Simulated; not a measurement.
# Phonons of GaN (P6_3mc) against volume

Aim: how do the optical modes of GaN (P6_3mc) move with volume?

Main program and level: unnamed code; DFT LDA, scalar-relativistic, plane waves, PAW; PAW set soft_1.

The database entry behind the starting cell differs from later determinations by our own check (about 0.3 % short, ideal inner coordinate), so it need not match the best structure at ambient conditions.

## 1. The starting structure

Symmetry: P6_3mc, No. 186, hexagonal system. The conventional cell has a = 3.180 Å, b = 3.180 Å, c = 5.166 Å, α = 90.00°, β = 90.00°, γ = 120.00°. N has 4 Ga at 1.94 to 1.95 Å nearest. Ga has 4 N at 1.94 to 1.95 Å nearest. Farther neighbours and most contacts between anions are not listed.

Coordinates:

```cif
data_structure
_symmetry_space_group_name_H-M 'P 1'
_symmetry_Int_Tables_number 1
_cell_length_a 3.1800
_cell_length_b 3.1800
_cell_length_c 5.1660
_cell_angle_alpha 90.000
_cell_angle_beta 90.000
_cell_angle_gamma 120.000
_cell_volume 45.24
loop_
_atom_site_label
_atom_site_type_symbol
_atom_site_fract_x
_atom_site_fract_y
_atom_site_fract_z
_atom_site_occupancy
N1 N 0.33333 0.66667 0.37500 1
N2 N 0.66667 0.33333 0.87500 1
Ga3 Ga 0.33333 0.66667 0.00000 1
Ga4 Ga 0.66667 0.33333 0.50000 1
```

## 2. Bringing the structure to rest

The cell and atoms are relaxed, since residual forces and stress would shift the frequencies.

Input file input.yaml:

```yaml
crystal:
  lattice:
    - [3.18, 0.0, 0.0]
    - [-1.59, 2.753960784, 0.0]
    - [0.0, 0.0, 5.166]
  atoms:
    - { symbol: "N", position: [0.33333333, 0.66666667, 0.375] }
    - { symbol: "N", position: [0.66666667, 0.33333333, 0.875] }
    - { symbol: Ga, position: [0.33333333, 0.66666667, 0.0] }
    - { symbol: Ga, position: [0.66666667, 0.33333333, 0.5] }
kpoints:
  mp_grid: { grid: [12, 12, 6] }
hamiltonian:
  xc: lda
  pseudopotentials: { kind: paw, paw: { folder: soft_1 }, xc_functional: pbe }
scf:
  occupations: { method: gaussian, width: 0.02 }
output:
  forces: true
  stress: true
  eigenvalues: true
  write_density: true
  write_potential: true
  elf: true
  volumetric_format: npy
relax:
  adjacent_minimum: "off"
  f_tol: 0.005
  max_steps: 80
  cell: { stress_tol: 0.05 }
```

Run with:

```console
$ dft run input.yaml --threads 8 --pin off --max-ram 16384MiB --backend cpu --events-out ev --progress --plain --runs-dir out
```

Numbers of over 12 decimals in the logs are rounded to 6 here.

What it wrote:

```text
Engine: dft, aarch64-unknown-linux-gnu
Pseudopotentials: kind: paw
Pseudopotential: N, paw, valence charge 5, recommended cutoff 420 eV (normal), soft_1/N.paw
Pseudopotential: Ga, paw, valence charge 13, recommended cutoff 420 eV (normal), soft_1/Ga.paw
Functional definition: SPW92
  exchange = slater_x
  correlation = pw_c
Crystal: 4 atoms, lattice volume = 45.242 Å³
Basis set: ecut = 420 eV, 881 PW (Γ)
Bands: 22, of which v1, the nominal top of the filled ones, is band 18 counted from 1 (17 counted from 0)
Symmetry: 12 space group operations
Space group: P63mc (ITA 186), of the structure as read, at distance tolerance 3.6e-5 Å
k-points: 76 of 864 (time reversal used)
Non-local potential: N, projectors of the file, l = 0: 2, l = 1: 2, l = 2: 1
Non-local potential: Ga, projectors of the file, l = 0: 2, l = 1: 2, l = 2: 3, l = 3: 1
PAW form: soft (Blöchl's): semilocal exchange-correlation on the pseudo side does not see the compensation charge
PAW frozen core: N, regenerated for the run's functional, and the local potential with it (the file was generated under x = pbe(κ = 0.804, μ = 0.219515), c = pbe(β = 0.066725))
PAW frozen core: Ga, regenerated for the run's functional, and the local potential with it (the file was generated under x = pbe(κ = 0.804, μ = 0.219515), c = pbe(β = 0.066725))
PAW one-centre angular grid: N, 110 points (default); XC on 64 Gauss nodes
PAW one-centre angular grid: Ga, 590 points (default); XC on 64 Gauss nodes
Initial density: superposition of atomic densities (chi_scale 0.1, normalization cell, long waves kept (reshape's long-wave potential 0.00 eV rms))
Initial wavefunctions: pseudopotential atomic-orbital guess
Functional: x = slater, c = lda
SCF iter   1: F=—  HF=-8165.426054 eV  |F-HF|=—  |Δ(HF+E_count)|=         —  Δρ=1.04e-1  dr2=4.28e0  ethr=3.10e-3  ⟨swp⟩=4.8  Hψ=6801  notcnv=0
preconditioner: auto → Resta (q_TF=auto, 2.626 Å⁻¹)  ε∞=4.8  [insulator: Δε(μ)=2.819 eV  Ē_g=16.905 eV  σ=0.020 eV  W_gap=1.00  n_scr=22 (ndim 8)  ℏωp=33.1 eV  f_vac=0.000  D(μ)=0.00/eV (n_scr^D=0)  ε∞_Penn≈4.8]
SCF iter   2: F=—  HF=-8164.339999 eV  |F-HF|=—  |Δ(HF+E_count)|=    1.09e0  Δρ=4.45e-2  dr2=4.90e-1  ethr=3.10e-3  ⟨swp⟩=2.1  Hψ=3414  notcnv=0
SCF iter   3: F=—  HF=-8164.215907 eV  |F-HF|=—  |Δ(HF+E_count)|=   1.24e-1  Δρ=1.68e-2  dr2=9.81e-2  ethr=1.36e-3  ⟨swp⟩=2.0  Hψ=1992  notcnv=0
SCF iter   4: F=—  HF=-8164.182981 eV  |F-HF|=—  |Δ(HF+E_count)|=   3.29e-2  Δρ=2.76e-3  dr2=4.25e-3  ethr=2.72e-4  ⟨swp⟩=3.0  Hψ=3318  notcnv=0
SCF iter   5: F=—  HF=-8164.181309 eV  |F-HF|=—  |Δ(HF+E_count)|=   1.67e-3  Δρ=2.44e-3  dr2=1.47e-3  ethr=1.18e-5  ⟨swp⟩=2.0  Hψ=3334  notcnv=0
SCF iter   6: F=—  HF=-8164.181531 eV  |F-HF|=—  |Δ(HF+E_count)|=   2.22e-4  Δρ=6.82e-4  dr2=1.51e-4  ethr=4.08e-6  ⟨swp⟩=2.2  Hψ=2617  notcnv=0
SCF iter   7: F=—  HF=-8164.181534 eV  |F-HF|=—  |Δ(HF+E_count)|=   3.28e-6  Δρ=1.14e-4  dr2=6.07e-6  ethr=4.19e-7  ⟨swp⟩=2.4  Hψ=2827  notcnv=0
SCF iter   8: F=—  HF=-8164.181534 eV  |F-HF|=—  |Δ(HF+E_count)|=   1.30e-7  Δρ=1.37e-5  dr2=7.22e-8  ethr=2.78e-10  ⟨swp⟩=6.1  Hψ=11102  notcnv=0
SCF iter   9: F=-8164.181534 eV  HF=-8164.181534 eV  |F-HF|=6.73e-11  |Δ(HF+E_count)|=   3.35e-8  Δρ=1.50e-6  dr2=8.91e-10  ethr=2.01e-10  ⟨swp⟩=4.5  Hψ=9271  notcnv=0
SCF 1 converged in 9 iterations: F = -8164.181534 eV  dr2 = 8.91e-10
  greatest PAW one-centre occupation: 0.996 electrons in one spin orbital (limit 2), on the Ga atom at site 2 (counted from 0), in its partial waves of l = 2
relax step   1: F+E_penalty+E_count = -8164.18153433 eV  Δ(F+E_penalty+E_count) = +0.000e0 eV  max|allowed force component| = 1.258e-1 eV/Å  Δτ_max = 0.0000 Å  P = -4.473 GPa  Ω = 45.242 Å³  (9 SCF iters, dr2 threshold 1.00e-7 eV, accepted)
Crystal: 4 atoms, lattice volume = 44.617 Å³
Basis set: ecut = 420 eV, 869 PW (Γ)
Initial density: handed on by an earlier stage of this run
Initial wavefunctions: those handed on with the density
iter 1 solved again at ethr=9.52e-6 eV; its pass at ethr=3.10e-3 eV (dr2=3.43e-3 eV) is discarded
SCF iter   1: F=—  HF=-8164.197384 eV  |F-HF|=—  |Δ(HF+E_count)|=         —  Δρ=2.80e-3  dr2=3.72e-3  ethr=9.52e-6  ⟨swp⟩=2.2  Hψ=8493  notcnv=0
preconditioner: auto → Resta (q_TF=auto, 2.632 Å⁻¹)  ε∞=5.0  [insulator: Δε(μ)=2.088 eV  Ē_g=16.673 eV  σ=0.020 eV  W_gap=1.00  n_scr=22 (ndim 8)  ℏωp=33.4 eV  f_vac=0.005  D(μ)=0.00/eV (n_scr^D=0)  ε∞_Penn≈5.0]
SCF iter   2: F=—  HF=-8164.196333 eV  |F-HF|=—  |Δ(HF+E_count)|=   1.05e-3  Δρ=6.25e-4  dr2=1.74e-4  ethr=9.52e-6  ⟨swp⟩=2.0  Hψ=2417  notcnv=0
SCF iter   3: F=—  HF=-8164.196297 eV  |F-HF|=—  |Δ(HF+E_count)|=   3.60e-5  Δρ=3.42e-4  dr2=5.04e-5  ethr=4.84e-7  ⟨swp⟩=1.0  Hψ=1672  notcnv=0
SCF iter   4: F=—  HF=-8164.196287 eV  |F-HF|=—  |Δ(HF+E_count)|=   1.04e-5  Δρ=4.93e-5  dr2=1.08e-6  ethr=1.40e-7  ⟨swp⟩=2.3  Hψ=3064  notcnv=0
SCF iter   5: F=-8164.196286 eV  HF=-8164.196286 eV  |F-HF|=9.45e-8  |Δ(HF+E_count)|=   4.56e-7  Δρ=3.98e-5  dr2=3.48e-7  ethr=1.11e-9  ⟨swp⟩=9.0  Hψ=14233  notcnv=0
SCF 2 converged in 5 iterations: F = -8164.196286 eV  dr2 = 3.48e-7
  greatest PAW one-centre occupation: 0.996 electrons in one spin orbital (limit 2), on the Ga atom at site 3 (counted from 0), in its partial waves of l = 2
relax step   2: F+E_penalty+E_count = -8164.19628615 eV  Δ(F+E_penalty+E_count) = -1.475e-2 eV  max|allowed force component| = 9.265e-2 eV/Å  Δτ_max = 0.0002 Å  P = -1.823 GPa  Ω = 44.617 Å³  energy of the carried Pulay correction = +1.463e-3 eV  (5 SCF iters, dr2 threshold 4.00e-7 eV, accepted)
Crystal: 4 atoms, lattice volume = 44.186 Å³
Basis set: ecut = 420 eV, 845 PW (Γ)
iter 1 solved again at ethr=5.02e-6 eV; its pass at ethr=3.10e-3 eV (dr2=1.81e-3 eV) is discarded
SCF iter   1: F=—  HF=-8164.200771 eV  |F-HF|=—  |Δ(HF+E_count)|=         —  Δρ=2.05e-3  dr2=1.94e-3  ethr=5.02e-6  ⟨swp⟩=2.2  Hψ=8403  notcnv=0
preconditioner: auto → Resta (q_TF=auto, 2.637 Å⁻¹)  ε∞=5.0  [insulator: Δε(μ)=2.149 eV  Ē_g=16.742 eV  σ=0.020 eV  W_gap=1.00  n_scr=22 (ndim 8)  ℏωp=33.5 eV  f_vac=0.005  D(μ)=0.00/eV (n_scr^D=0)  ε∞_Penn≈5.0]
SCF iter   2: F=—  HF=-8164.200219 eV  |F-HF|=—  |Δ(HF+E_count)|=   5.53e-4  Δρ=4.91e-4  dr2=1.02e-4  ethr=5.02e-6  ⟨swp⟩=2.0  Hψ=2419  notcnv=0
SCF iter   3: F=—  HF=-8164.200199 eV  |F-HF|=—  |Δ(HF+E_count)|=   1.91e-5  Δρ=2.56e-4  dr2=2.73e-5  ethr=2.83e-7  ⟨swp⟩=1.3  Hψ=2089  notcnv=0
SCF iter   4: F=—  HF=-8164.200195 eV  |F-HF|=—  |Δ(HF+E_count)|=   4.42e-6  Δρ=5.00e-5  dr2=1.04e-6  ethr=7.58e-8  ⟨swp⟩=2.3  Hψ=3064  notcnv=0
SCF iter   5: F=-8164.200194 eV  HF=-8164.200194 eV  |F-HF|=5.81e-8  |Δ(HF+E_count)|=   7.36e-7  Δρ=3.24e-5  dr2=2.59e-7  ethr=1.11e-9  ⟨swp⟩=9.0  Hψ=14186  notcnv=0
SCF 3 converged in 5 iterations: F = -8164.200194 eV  dr2 = 2.59e-7
relax step   3: F+E_penalty+E_count = -8164.20019421 eV  Δ(F+E_penalty+E_count) = -3.908e-3 eV  max|allowed force component| = 3.441e-2 eV/Å  Δτ_max = 0.0019 Å  P = +0.135 GPa  Ω = 44.186 Å³  energy of the carried Pulay correction = +2.485e-3 eV  (5 SCF iters, dr2 threshold 4.00e-7 eV, accepted)
[...]
relax step   4: F+E_penalty+E_count = -8164.20023456 eV  Δ(F+E_penalty+E_count) = -4.034e-5 eV  max|allowed force component| = 1.763e-2 eV/Å  Δτ_max = 0.0007 Å  P = +0.057 GPa  Ω = 44.203 Å³  energy of the carried Pulay correction = +2.443e-3 eV  (3 SCF iters, dr2 threshold 2.25e-7 eV, accepted)
[...]
relax step   5: F+E_penalty+E_count = -8164.20023220 eV  Δ(F+E_penalty+E_count) = +2.357e-6 eV  max|allowed force component| = 2.567e-4 eV/Å  Δτ_max = 0.0008 Å  P = -0.001 GPa  Ω = 44.216 Å³  energy of the carried Pulay correction = +2.413e-3 eV  (4 SCF iters, dr2 threshold 4.05e-8 eV, accepted)
[...]
relax step   6: F+E_penalty+E_count = -8164.19805628 eV  Δ(F+E_penalty+E_count) = +2.176e-3 eV  max|allowed force component| = 2.203e-4 eV/Å  Δτ_max = 0.0000 Å  P = -0.074 GPa  Ω = 44.216 Å³  stress off target by 7.86e-2 GPa  SCF on the basis re-selected at this cell (its energy is not comparable with the rows above)  (6 SCF iters)
[...]
relax step   7: F+E_penalty+E_count = -8164.19809793 eV  Δ(F+E_penalty+E_count) = -4.166e-5 eV  max|allowed force component| = 2.182e-5 eV/Å  Δτ_max = 0.0000 Å  P = -0.001 GPa  Ω = 44.200 Å³  energy of the carried Pulay correction = +3.788e-5 eV  (4 SCF iters, dr2 threshold 1.54e-8 eV, accepted)
iter 1 solved again at ethr=1.68e-8 eV; its pass at ethr=3.10e-3 eV (dr2=6.06e-6 eV) is discarded
SCF iter   1: F=—  HF=-8164.198048 eV  |F-HF|=—  |Δ(HF+E_count)|=         —  Δρ=2.82e-6  dr2=1.24e-9  ethr=1.68e-8  ⟨swp⟩=3.0  Hψ=12143  notcnv=0
preconditioner: auto → Resta (q_TF=auto, 2.637 Å⁻¹)  ε∞=5.0  [insulator: Δε(μ)=2.134 eV  Ē_g=16.735 eV  σ=0.020 eV  W_gap=1.00  n_scr=22 (ndim 8)  ℏωp=33.5 eV  f_vac=0.006  D(μ)=0.00/eV (n_scr^D=0)  ε∞_Penn≈5.0]
SCF iter   2: F=—  HF=-8164.198047 eV  |F-HF|=—  |Δ(HF+E_count)|=   9.62e-7  Δρ=1.95e-6  dr2=6.47e-10  ethr=3.46e-12  ⟨swp⟩=2.1  Hψ=3090  notcnv=0
SCF iter   3: F=—  HF=-8164.198047 eV  |F-HF|=—  |Δ(HF+E_count)|=  3.46e-11  Δρ=9.79e-7  dr2=1.64e-10  ethr=1.80e-12  ⟨swp⟩=2.1  Hψ=2511  notcnv=0
SCF iter   4: F=-8164.198047 eV  HF=-8164.198047 eV  |F-HF|=9.09e-12  |Δ(HF+E_count)|=  4.55e-11  Δρ=4.38e-7  dr2=3.08e-11  ethr=1.00e-12  ⟨swp⟩=4.0  Hψ=7324  notcnv=0
SCF 8 converged in 4 iterations: F = -8164.198047 eV  dr2 = 3.08e-11
relax step   8: F+E_penalty+E_count = -8164.19804674 eV  Δ(F+E_penalty+E_count) = +5.120e-5 eV  max|allowed force component| = 1.990e-5 eV/Å  Δτ_max = 0.0000 Å  P = -0.002 GPa  Ω = 44.200 Å³  stress off target by 2.63e-3 GPa  SCF on the basis re-selected at this cell (its energy is not comparable with the rows above)  (4 SCF iters)
basis re-selected at this cell: Δ(F+E_penalty+E_count) = +5.120e-5 eV, ΔP = -0.001 GPa vs the last step (what re-selecting the basis moved, of the pressure what is left beyond the Pulay correction that the steps carried, after the strain that the cell walked since its last selection, with what the two solves' SCF thresholds leave and, on support functions, any second-order correction that the steps lacked; it is no m [...]
SCF converged after 4 iterations
Free energy (F): -8164.198047 eV
Harris-Foulkes:  -8164.198047 eV  (|F-HF|=9.09e-12)
Internal energy: -8164.198047 eV  (E = F + TS)
E sigma→0 (E₀):  -8164.198047 eV
Fermi energy:    10.895018 eV
--- Per-component energies (eV) ---
  E_band       = -9.233500
  E_kinetic    = 483.747217
  E_local      = -2787.192132  (includes V_loc(G=0)·N_el)
  E_nonlocal   = -103.463403
  E_hartree    = 1770.399799
  E_xc         = -243.693827
  E_vxc        = -262.890756  (∫ρ·V_xc dr)
  E_paw        = -4078.923739  (= ΣΔE_a)
  E_vpaw       = -880.235395  (= ΣTr[D̂ρ^β])
  E_aug_tail   = 0.001302  (compensation charges beyond the density's cutoff)
  E_ewald      = -3208.690316
  E_core_change = 3.617051  (= ΣΔE_core)
  E_smearing   = -0.000000  (= −TS)
  E_closure    = 0.000000  (closes the sum)
  Σ components = -8164.198047   (vs F -8164.198047, Δ=0.00e0)
--- Forces (eV/Å), atoms counted from 1 ---
  atom   1  N      0.00000000     0.00000000     0.00001890
  atom   2  N      0.00000000    -0.00000000     0.00001890
  atom   3  Ga    -0.00000000    -0.00000000    -0.00002091
  atom   4  Ga     0.00000000     0.00000000    -0.00002091
  max |Σ_I F_I| component: 4.04e-6 eV/Å
--- Stress (GPa, compression-positive) ---
       -0.002626      -0.000000      -0.000000
       -0.000000      -0.002626      -0.000000
       -0.000000       0.000000       0.000549
  P = ⅓ Tr σ = -0.0016 GPa (-0.016 kbar)
--- Band table (eV; the first three rows and the last of 76) ---
  k-point 0: bands = [... 14 lower, 8.7434, 9.7748, 9.8278, 9.8278, 11.9621, 14.2038, 19.0454, 19.7429]
  k-point 1: bands = [... 14 lower, 8.8127, 8.9829, 9.7516, 9.7516, 12.6105, 14.2604, 18.8514, 19.7757]
  k-point 2: bands = [... 14 lower, 9.0042, 9.0042, 9.5466, 9.5466, 13.5878, 14.3578, 18.4439, 18.8542]
  k-point 75: bands = [... 14 lower, 5.4096, 5.4096, 8.2630, 8.2630, 16.3163, 16.3163, 17.0845, 17.0845]
--- Relaxed structure (6 steps of the walk, 6 accepted, 2 SCFs on fresh bases) ---
  F+E_penalty+E_count = -8164.19804674 eV   max|allowed force component| = 1.990e-5 eV/Å   (the final SCF, on the basis selected at the relaxed cell)
  cell:  # Å, volume = 44.2004 Å³
    - [3.151650, 5.245849875705545e-19, -5.842758314357667e-18]
    - [-1.575825, 2.729409, 2.9213791571788316e-18]
    - [-9.491726242817864e-18, 0, 5.138303]
  atoms:
    - { symbol: N, position: [0.333333, 0.666667, 0.375699] }
    - { symbol: N, position: [0.666667, 0.333333, 0.875699] }
    - { symbol: Ga, position: [0.333333, 0.666667, -0.000699071] }
    - { symbol: Ga, position: [0.666667, 0.333333, 0.499301] }
```

The job ended after 7.7 s (8 threads of Arm Neoverse V2, shared host; peak memory 0.48 GiB; 55 s of CPU time).

The steps of the relaxation:

```csv
step,energy less that of the first step (eV),largest force component (eV/Å),pressure (GPa),volume (Å³)
1,0.0000,0.1258,-4.47,45.24
2,-0.0148,0.0926,-1.82,44.62
3,-0.0187,0.0344,0.13,44.19
4,-0.0187,0.0176,0.06,44.20
5,-0.0187,0.0003,0.00,44.22
6*,-0.0165,0.0002,-0.07,44.22
7,-0.0166,0.0000,0.00,44.20
8*,-0.0165,0.0000,0.00,44.20
```

Relaxation steps marked * repeat the geometry before them on a plane-wave basis chosen anew for their cell, so energy and pressure can jump there.

Forces are held to the 12 operations that the run works with; a distortion that breaks them can't arise in this run.

```csv
"conventional cell, symmetrised",before,after,change
a (Å),3.180,3.152,-0.9 %
b (Å),3.180,3.152,-0.9 %
c (Å),5.166,5.138,-0.5 %
volume (Å³/atom),11.31,11.05,-2.3 %
```

The relaxed structure:

```xyz
4
Lattice="3.1516 0.0000 0.0000 -1.5758 2.7294 0.0000 0.0000 0.0000 5.1383" Properties=species:S:1:pos:R:3 pbc="T T T"
N     0.0000    1.8196    1.9305
N     1.5758    0.9098    4.4996
Ga    0.0000    1.8196   -0.0036
Ga    1.5758    0.9098    2.5656
```

Numbers from this step:

* pressure: -0.001568 GPa
* gap on the k-mesh: 2.134 eV
* volume per atom: 11.05 Å³

ELF in the ac plane at fractional y = 0.333, with atoms of N and Ga within 0.2 Å of it. It is the smooth field of the valence electrons, not physical close to the nuclei.

Ten even steps from '_' (0.00) to '@' (0.82):
```
==::::::::--**%%@@@@%%%%@@@@@@##
++::::::::==##@@@@##==--**@@@@%%
++--::::::==%%@@@@++..__==%%@@%%
**--....::++%%@@@@**::..++%%@@%%
++::....::==##@@@@%%##**%%@@@@%%
==::......--**%%@@@@@@@@@@@@%%**
--..____..::==**%%@@@@@@@@%%##++
..________..::==++++****++++==--
....______..::::::----------::::
............::::::::....::::::::
::::::::::::::::..________..::::
::--====----::::..__________::::
--==++**++----::..__..::____..::
==**####**++--::..__________::--
++########**--::..________..::--
++########**==--::::......::::--
**########**==--::::::::::::::==
++**####**++==--::::::::::::::--
==++****++==--::............::--
--========--::....________......
..::----::::....______________..
..::::::::......____________....
..::::::::......::::::::::::....
::::::::::::::--==++++++++==--::
::::::::::::--++##%%%%%%%%##**==
--::::::::--==##@@@@@@@@@@@@%%++
```
Columns run along a (3.2 Å), rows up along c (5.1 Å). Atoms in or near the plane, at fractional coordinates: N at (0.67, 0.88), Ga at (0.67, 0.50).

Valence density in the ac plane at fractional y = 0.333, with atoms of N and Ga within 0.2 Å of it. It is the smooth field of the valence electrons, not physical close to the nuclei.

Ten steps, logarithmic in the rise over the least value, from '0' (0 e/Å³) to '9' (44 e/Å³):
```
1111111223343321
1100111234444321
1000011234444421
1000001234444321
0000001123444321
0000000123333211
0000000112222110
0000000011221110
0000000011121110
0000000112332210
0000000124665311
0000001246897521
1000011247998521
1111111247897521
1111111124665321
1111111112333211
1111111111111110
0011100000000000
0000000000000000
0000000000000000
0000000000000000
0000000000000000
0000000000000000
0000000000000000
0011100111111110
1111111112222211
```
Columns run along a (3.2 Å), rows up along c (5.1 Å). Atoms in or near the plane, at fractional coordinates: N at (0.67, 0.88), Ga at (0.67, 0.50).

Electrostatic potential energy in the ac plane at fractional y = 0.333, with atoms of N and Ga within 0.2 Å of it. With pseudopotentials it is smooth inside the atoms' cores, unlike the true potential.

Ten even steps from '0' (-33 eV) to '9' (41 eV):
```
5444455542001355
5544555420000145
5555555410000035
5555555420000135
6666666531000245
6666666553222456
6666666555445556
6666666555444555
5666665544444455
5666655445665445
5566654457998644
5566554479999854
5566554579999854
5566554479999854
5555554458998644
5555555445665445
5665555544444455
6666666555444555
6666666655555566
6666666666666666
6666666666666666
5555556666666666
5555555666666665
5544455566666665
5444455555555555
5444455554334555
```
Columns run along a (3.2 Å; values clipped at the 3rd and 97th percentile), rows up along c (5.1 Å). Atoms in or near the plane, at fractional coordinates: N at (0.67, 0.88), Ga at (0.67, 0.50).

In this step the volume went from 11.31 to 11.05 Å³/atom.

## 3. Tight relaxation

A first tight relaxation and response on 12×12×6 k points, not shown, drew a warning on the mesh, so the tight relaxation is repeated on 15×15×8 points.

Input file input.yaml:

```yaml
crystal:
  lattice:
    - [3.1516497509, 0.0, 0.0]
    - [-1.5758248755, 2.7294087481, 0.0]
    - [0.0, 0.0, 5.1383029429]
  atoms:
    - { symbol: "N", position: [0.3333333333, 0.6666666667, 0.375699071] }
    - { symbol: "N", position: [0.6666666667, 0.3333333333, 0.875699071] }
    - { symbol: Ga, position: [0.3333333333, 0.6666666667, -0.000699071] }
    - { symbol: Ga, position: [0.6666666667, 0.3333333333, 0.499300929] }
kpoints:
  mp_grid: { grid: [15, 15, 8] }
hamiltonian:
  xc: lda
  pseudopotentials: { kind: paw, paw: { folder: soft_1 }, xc_functional: pbe }
scf:
  occupations: { method: fixed }
output:
  forces: true
  stress: true
  eigenvalues: true
relax:
  adjacent_minimum: "off"
  f_tol: 0.001
  max_steps: 60
  cell: { stress_tol: 0.01 }
```

What it wrote:

```text
[...]
Crystal: 4 atoms, lattice volume = 44.200 Å³
Basis set: ecut = 420 eV, 845 PW (Γ)
Bands: 22, of which v1, the nominal top of the filled ones, is band 18 counted from 1 (17 counted from 0)
Symmetry: 12 space group operations
[...]
k-points: 135 of 1800 (time reversal used)
[...]
--- Relaxed structure (1 steps of the walk, 1 accepted, 1 SCFs on fresh bases) ---
[...]
cell:  # Å, volume = 44.2004 Å³
    - [3.151650, 2.8867658584951393e-11, 0.0]
    - [-1.575825, 2.729409, 0.0]
    - [0.0, 0.0, 5.1383029429]
  atoms:
    - { symbol: N, position: [0.333333, 0.666667, 0.375699] }
    - { symbol: N, position: [0.666667, 0.333333, 0.875699] }
    - { symbol: Ga, position: [0.333333, 0.666667, -0.000699071] }
    - { symbol: Ga, position: [0.666667, 0.333333, 0.499301] }
[key lines of the parts left out:]
SCF converged after 5 iterations
Free energy (F): -8164.198062 eV
Fermi energy:    9.827765 eV
P = ⅓ Tr σ = -0.0008 GPa (-0.008 kbar)
```

It took 3.6 s on 8 threads; peak memory 0.51 GiB; 26 s of CPU time.

Little changed from the start: no atom moved by 0.005 Å and no cell edge by 0.1 %.

Numbers from this step:

```
pressure : -8.42e-4 GPa
```

The largest force component left is 0.049 meV/Å and the pressure is -0.001 GPa, within the tolerances set. The cell now holds 11.05 Å³/atom.

(Part 1 of 3 ends here.)

[Logs are printed without paths, hosts, clocks, repeated set-up lines and the standing remarks that a program may print on its own settings, such as how far it seeks lower states.]

[Hosts, paths, dates, database ids (printed as entryN), source tags and the programs' standing remarks are cut or masked in the printed files.]
